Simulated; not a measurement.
Entries from a set of simulations; values are calculated unless marked as measured.

```cif
data_wses
_symmetry_space_group_name_H-M 'P 1'
_symmetry_Int_Tables_number 1
_cell_length_a 3.2170
_cell_length_b 3.2170
_cell_length_c 33.7390
_cell_angle_alpha 90.000
_cell_angle_beta 90.000
_cell_angle_gamma 120.000
_cell_volume 302.38
loop_
_atom_site_label
_atom_site_type_symbol
_atom_site_fract_x
_atom_site_fract_y
_atom_site_fract_z
_atom_site_occupancy
Se1 Se 0.33333 0.66667 0.26675 1
W2 W 0.00000 0.00000 0.31771 1
S3 S 0.33333 0.66667 0.36342 1
Se4 Se 0.00000 0.00000 0.45172 1
W5 W 0.33333 0.66667 0.50262 1
S6 S 0.00000 0.00000 0.54831 1
Se7 Se 0.33333 0.66667 0.63656 1
W8 W 0.00000 0.00000 0.68749 1
S9 S 0.33333 0.66667 0.73325 1
_calc_subject '3-layer 2H-WSSe (2H stacking) in a perpendicular field'
_calc_method 'plane-wave DFT, PBE-D3(BJ), built-in PAW (and 1 further level or step)'
_calc_program 'unnamed code'
_calc_settings_of_one_run 'cutoff 420 eV, 18×18×1 k-mesh, smearing width 0.02585 eV, 3 layers, stack 3-layer 2H-WSSe (2H stacking), PAW set soft 2'
_calc_cost '12 runs, 55 min in all on 4 threads of Intel Xeon at 2.50GHz (Skylake/Cascade Lake), shared host (the runs of this entry)'
_calc_notes 'The program’s warnings: xc potential rough in thin density. Semilocal functionals give gaps that are too small, and excitons are not included. Spin-orbit coupling is left out, which matters for the bands of elements this heavy.'
_calc_gap_without_field '0.364 eV'
_calc_ionisation_energy_upper_face '5.67 eV'
_calc_electron_affinity_upper_face '5.31 eV'
_calc_step_between_the_vacuum_levels '2.03 eV'
_calc_equivalent_conductor_thickness_atoms_held '16.2 Å'
```

[Logs are printed without paths, hosts, clocks, repeated set-up lines and the standing remarks that a program may print on its own settings, such as how far it seeks lower states.]

[Hosts, paths, dates, database ids (printed as entryN), source tags and the programs' standing remarks are cut or masked in the printed files.]

[Maps of the electrostatic potential energy from the program leave out the sawtooth potential of an applied field or a dipole correction, so their vacuum need not be flat; planar profiles and work functions include it.]
